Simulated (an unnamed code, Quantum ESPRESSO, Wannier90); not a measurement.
# straight B chain, spacing 1.44 Å: Wannier functions and conductance, part 5 of 6

How many channels does the wire offer, and does a small Wannier basis get them right? The wire: straight B chain, spacing 1.44 Å.

Quantum ESPRESSO 7.5 and Wannier90 3.1.0; plane-wave DFT, PBE, GBRV ultrasoft pseudopotentials; cross-check by the unnamed code with PAW datasets.

So far. Step 9 (Localisation, bands and conductance): Bands and channels are those of the Wannier model: bands that were not projected, and all outside the frozen window, are missing or only approximate. Step 9 (Localisation, bands and conductance): Disentanglement stopped at its cap on iterations, so these spreads are not final.

### Step 12. Localisation, bands and conductance, with dist_cutoff = 1.73

Level of this step: maximally localised Wannier functions and ballistic conductance; plane-wave DFT, PBE, GBRV ultrasoft pseudopotentials (Wannier90).

How much does a setting matter? One run is repeated with a change.

Contents of wan_w.win:

```
num_wann = 4
num_bands = 25
num_iter = 200
num_print_cycles = 20
conv_tol = 1e-8
conv_window = 5
guiding_centres = true
dis_num_iter = 1500
dis_conv_tol = 1e-8
dis_win_min = -25.8423
dis_win_max = 15.1577
dis_froz_max = -3.3423
search_shells = 120
fermi_energy = -4.8423

transport = true
transport_mode = bulk
one_dim_axis = z
dist_cutoff = 1.73
dist_cutoff_mode = one_dim
tran_win_min = -4.0
tran_win_max = 2.0
tran_energy_step = 0.02

bands_plot = true
bands_num_points = 96
begin kpoint_path
G 0.0 0.0 0.0 Z 0.0 0.0 0.5
end kpoint_path

begin projections
B:s;p
end projections

begin unit_cell_cart
ang
  8.0000000000 0.0000000000 0.0000000000
  0.0000000000 8.0000000000 0.0000000000
  0.0000000000 0.0000000000 1.4415000000
end unit_cell_cart

begin atoms_frac
  B  0.0000000000 0.0000000000 0.0000000000
end atoms_frac

mp_grid = 1 1 24
begin kpoints
  0.0 0.0 0.0000000000
  0.0 0.0 0.0416666667
  0.0 0.0 0.0833333333
  0.0 0.0 0.1250000000
  0.0 0.0 0.1666666667
  0.0 0.0 0.2083333333
  0.0 0.0 0.2500000000
  0.0 0.0 0.2916666667
  0.0 0.0 0.3333333333
  0.0 0.0 0.3750000000
  0.0 0.0 0.4166666667
  0.0 0.0 0.4583333333
  0.0 0.0 0.5000000000
  0.0 0.0 0.5416666667
  0.0 0.0 0.5833333333
  0.0 0.0 0.6250000000
  0.0 0.0 0.6666666667
  0.0 0.0 0.7083333333
  0.0 0.0 0.7500000000
  0.0 0.0 0.7916666667
  0.0 0.0 0.8333333333
  0.0 0.0 0.8750000000
  0.0 0.0 0.9166666667
  0.0 0.0 0.9583333333
end kpoints
```

Command:

```bash
> OMP_NUM_THREADS=1 wannier90.x wan_w > wan_w.run.log
```

What it wrote:

```text
[banner, memory and clock lines left out]
+---------------------------------------------------+
             |                                                   |
             |                   WANNIER90                       |
             |                                                   |
             +---------------------------------------------------+
             |                                                   |
             |        Welcome to the Maximally-Localized         |
             |        Generalized Wannier Functions code         |
             |                             |
             |                                                   |
             |                                                   |
             |  Wannier90 Developer Group:                       |
             |    Giovanni Pizzi    (EPFL)                       |
             |    Valerio Vitale    (Cambridge)                  |
             |    David Vanderbilt  (Rutgers University)         |
             |    Nicola Marzari    (EPFL)                       |
             |    Ivo Souza         (Universidad del Pais Vasco) |
             |    Arash A. Mostofi  (Imperial College London)    |
             |    Jonathan R. Yates (University of Oxford)       |
             |                                                   |
             |  For the full list of Wannier90 3.x authors,      |
             |  please check the code documentation and the      |
             |  README on the GitHub page of the code            |
             |                                                   |
             |                                                   |
             |                                                   |
             |  [ref] "Wannier90 as a community code:            |
             |        new features and applications",            |
             |        165902 (2020).                             |
             |            |
             |                                                   |
             |  in any publications arising from the use of      |
             |                                                   |
             |  [ref] "Maximally Localized Generalised Wannier   |
             |         Functions for Composite Energy Bands"     |
             |         N. Marzari and D. Vanderbilt              |
             |         Phys. Rev. B 56 12847 (1997)              |
             |                                                   |
             |  [ref] "Maximally Localized Wannier Functions     |
             |         for Entangled Energy Bands"               |
             |         I. Souza, N. Marzari and D. Vanderbilt    |
             |         Phys. Rev. B 65 035109 (2001)             |
             |                                                   |
             |                                                   |
             | Copyright (c) 1996-2020                           |
             |        The Wannier90 Developer Group and          |
             |        individual contributors                    |
             |                                                   |
             |      Release: 3.1.0        5th March    2020      |
             |                                                   |
             | This program is free software; you can            |
             | redistribute it and/or modify it under the terms  |
             | of the GNU General Public License as published by |
             | the Free Software Foundation; either version 2 of |
             | the License, or (at your option) any later version|
             |                                                   |
             | This program is distributed in the hope that it   |
             | will be useful, but WITHOUT ANY WARRANTY; without |
             | even the implied warranty of MERCHANTABILITY or   |
             | FITNESS FOR A PARTICULAR PURPOSE. See the GNU     |
             | General Public License for more details.          |
             |                                                   |
             | You should have received a copy of the GNU General|
             | Public License along with this program; if not,   |
             | write to the Free Software Foundation, Inc.,      |
             | 675 Mass Ave, Cambridge, MA 02139, USA.           |
             |                                                   |
             +---------------------------------------------------+
             +---------------------------------------------------+

 ******************************************************************************
 * -> Using CODATA 2006 constant values                                       *
 *    (                      *
 * -> Using Bohr value from CODATA                                            *
 ******************************************************************************

 Running in serial (with parallel executable)

                                    ------
                                    SYSTEM
                                    ------

                              Lattice Vectors (Ang)
                    a_1     8.000000   0.000000   0.000000
                    a_2     0.000000   8.000000   0.000000
                    a_3     0.000000   0.000000   1.441500

                   Unit Cell Volume:      92.25600  (Ang^3)

                        Reciprocal-Space Vectors (Ang^-1)
                    b_1     0.785398   0.000000   0.000000
                    b_2     0.000000   0.785398   0.000000
                    b_3     0.000000   0.000000   4.358783

 *----------------------------------------------------------------------------*
 |   Site       Fractional Coordinate          Cartesian Coordinate (Ang)     |
 +----------------------------------------------------------------------------+
 | B    1   0.00000   0.00000   0.00000   |    0.00000   0.00000   0.00000    |
 *----------------------------------------------------------------------------*
                                ------------
                                K-POINT GRID
                                ------------

             Grid size =  1 x  1 x 24      Total points =   24

 *---------------------------------- MAIN ------------------------------------*
 |  Number of Wannier Functions               :                 4             |
 |  Number of Objective Wannier Functions     :                 4             |
 |  Number of input Bloch states              :                25             |
 |  Output verbosity (1=low, 5=high)          :                 1             |
[...]
WF centre and spread    4  (  0.006361, -0.634597,  0.000061 )     1.08544165
  Sum of centres and spreads (  0.017966,  0.678527, -0.720718 )     4.86971953

     40    -0.646E-03     0.0562640583        4.8697195338       1.70  <-- CONV
        O_D=      0.1888474 O_OD=      0.8344894 O_TOT=      4.8697195 <-- SPRD
 Delta: O_D=  0.1233234E-02 O_OD= -0.1879039E-02 O_TOT= -0.6458051E-03 <-- DLTA
 Cycle:     60
[...]
Sum of centres and spreads (  0.015528,  0.686244, -0.720756 )     4.86687235

     60    -0.469E-04     0.0122618177        4.8668723495       1.71  <-- CONV
        O_D=      0.1945565 O_OD=      0.8259332 O_TOT=      4.8668723 <-- SPRD
 Delta: O_D=  0.2143060E-03 O_OD= -0.2612205E-03 O_TOT= -0.4691453E-04 <-- DLTA
 Cycle:     80
[...]
Sum of centres and spreads (  0.011146,  0.687030, -0.720746 )     4.86533614

     80    -0.143E-03     0.0286202955        4.8653361374       1.72  <-- CONV
        O_D=      0.1951387 O_OD=      0.8238148 O_TOT=      4.8653361 <-- SPRD
 Delta: O_D= -0.7676738E-04 O_OD= -0.6673234E-04 O_TOT= -0.1434997E-03 <-- DLTA
 Cycle:    100
[...]
Sum of centres and spreads (  0.005618,  0.686925, -0.720745 )     4.86231362

    100    -0.221E-03     0.0305012984        4.8623136184       1.73  <-- CONV
        O_D=      0.1951666 O_OD=      0.8207644 O_TOT=      4.8623136 <-- SPRD
 Delta: O_D=  0.6767782E-04 O_OD= -0.2886842E-03 O_TOT= -0.2210064E-03 <-- DLTA

 Writing checkpoint file wan_w.chk... done

 Cycle:    120
[...]
Sum of centres and spreads ( -0.001600,  0.686724, -0.720761 )     4.85587694

    120    -0.376E-03     0.0344265199        4.8558769371       1.74  <-- CONV
        O_D=      0.1952690 O_OD=      0.8142253 O_TOT=      4.8558769 <-- SPRD
 Delta: O_D=  0.2053904E-03 O_OD= -0.5814720E-03 O_TOT= -0.3760816E-03 <-- DLTA
 Cycle:    140
[...]
Sum of centres and spreads ( -0.006803,  0.686567, -0.720746 )     4.84653498

    140    -0.650E-03     0.0614906530        4.8465349837       1.75  <-- CONV
        O_D=      0.1946175 O_OD=      0.8055348 O_TOT=      4.8465350 <-- SPRD
 Delta: O_D= -0.3946365E-03 O_OD= -0.2553001E-03 O_TOT= -0.6499367E-03 <-- DLTA
 Cycle:    160
[...]
Sum of centres and spreads ( -0.008728,  0.686533, -0.720747 )     4.83817687

    160    -0.423E-03     0.0422503066        4.8381768645       1.76  <-- CONV
        O_D=      0.1936421 O_OD=      0.7981521 O_TOT=      4.8381769 <-- SPRD
 Delta: O_D=  0.4352072E-04 O_OD= -0.4666898E-03 O_TOT= -0.4231691E-03 <-- DLTA
 Cycle:    180
[...]
Sum of centres and spreads ( -0.008312,  0.686766, -0.720757 )     4.83151314

    180    -0.244E-03     0.0280314020        4.8315131353       1.77  <-- CONV
        O_D=      0.1923143 O_OD=      0.7928162 O_TOT=      4.8315131 <-- SPRD
 Delta: O_D=  0.8950260E-05 O_OD= -0.2526016E-03 O_TOT= -0.2436513E-03 <-- DLTA
 Cycle:    200
  WF centre and spread    1  (  0.121860,  1.093406,  0.000008 )     1.63846631
  WF centre and spread    2  (  0.062767,  0.216233, -0.720757 )     0.91978826
  WF centre and spread    3  ( -0.424780, -0.067977, -0.000001 )     1.18092454
  WF centre and spread    4  (  0.233177, -0.554417,  0.000001 )     1.08816784
  Sum of centres and spreads ( -0.006976,  0.687245, -0.720748 )     4.82734696

    200    -0.219E-03     0.0357712309        4.8273469562       1.78  <-- CONV
        O_D=      0.1909853 O_OD=      0.7899790 O_TOT=      4.8273470 <-- SPRD
 Delta: O_D= -0.1526192E-03 O_OD= -0.6627433E-04 O_TOT= -0.2188935E-03 <-- DLTA

 Writing checkpoint file wan_w.chk... done

 Final State
  WF centre and spread    1  (  0.121860,  1.093406,  0.000008 )     1.63846631
  WF centre and spread    2  (  0.062767,  0.216233, -0.720757 )     0.91978826
  WF centre and spread    3  ( -0.424780, -0.067977, -0.000001 )     1.18092454
  WF centre and spread    4  (  0.233177, -0.554417,  0.000001 )     1.08816784
  Sum of centres and spreads ( -0.006976,  0.687245, -0.720748 )     4.82734696

         Spreads (Ang^2)       Omega I      =     3.846382655
        ================       Omega D      =     0.190985299
                               Omega OD     =     0.789979002
    Final Spread (Ang^2)       Omega Total  =     4.827346956

 Writing checkpoint file wan_w.chk... done

 *---------------------------------------------------------------------------*
 |                               PLOTTING                                    |
 *---------------------------------------------------------------------------*

 Translated centres
    translation centre in fractional coordinate:  0.000000  0.000000  0.000000
  WF centre     1  (  0.121860,  1.093406,  0.000008 )
  WF centre     2  (  0.062767,  0.216233,  0.720743 )
  WF centre     3  ( -0.424780, -0.067977, -0.000001 )
  WF centre     4  (  0.233177, -0.554417,  0.000001 )

 Calculating interpolated band-structure

 *---------------------------------------------------------------------------*
 |                              TRANSPORT                                    |
 *---------------------------------------------------------------------------*

 Calculation of Quantum Conductance and DoS: bulk mode

 Maximum imaginary part of the real-space Hamiltonian:     0.064899

     Maximum real part of the real-space Hamiltonian at each lattice point
            Lattice point R           Max |H_ij(R)|
                 -13                     0.000000
                 -12                     0.000000
                 -11                     0.000000
                 -10                     0.000000
                  -9                     0.000000
                  -8                     0.000000
                  -7                     0.000000
                  -6                     0.000000
                  -5                     0.000000
                  -4                     0.000000
                  -3                     0.000000
                  -2                     0.000000
                  -1                     3.502947
                   0                     5.630762
                   1                     3.502947
                   2                     0.000000
[...]
6                     0.000000
                   7                     0.000000
                   8                     0.000000
                   9                     0.000000
                  10                     0.000000
                  11                     0.000000
                  12                     0.000000
                  13                     0.000000

 Number of unit cells inside the principal layer:     1
 Number of Wannier Functions inside the principal layer:     4

 Calculating quantum conductance and density of states... done

 All done: wannier90 exiting
[key lines of the parts left out:]
|  Fermi energy (eV)                         :            -4.842             |
```

The changed values were drawn from a wide range, not chosen for quality; the comparison shows what they did here together.

The total spread is 4.83 against 4.83 Å². Between −2 and 1.5 eV the channel count differs from the first run's at 27 % of the energies, and at the Fermi level it is 2 against 2. Spreads don't depend on this cutoff; only the transport does.

(Continued in part 6 of 6.)

[Logs are printed without paths, hosts, clocks, repeated set-up lines and the standing remarks that a program may print on its own settings, such as how far it seeks lower states.]

[Hosts, paths, dates, database ids (printed as entryN), source tags and the programs' standing remarks are cut or masked in the printed files.]

[Maps of the electrostatic potential energy from the unnamed code leave out the sawtooth potential of an applied field or a dipole correction, so their vacuum need not be flat; planar profiles and work functions include it.]
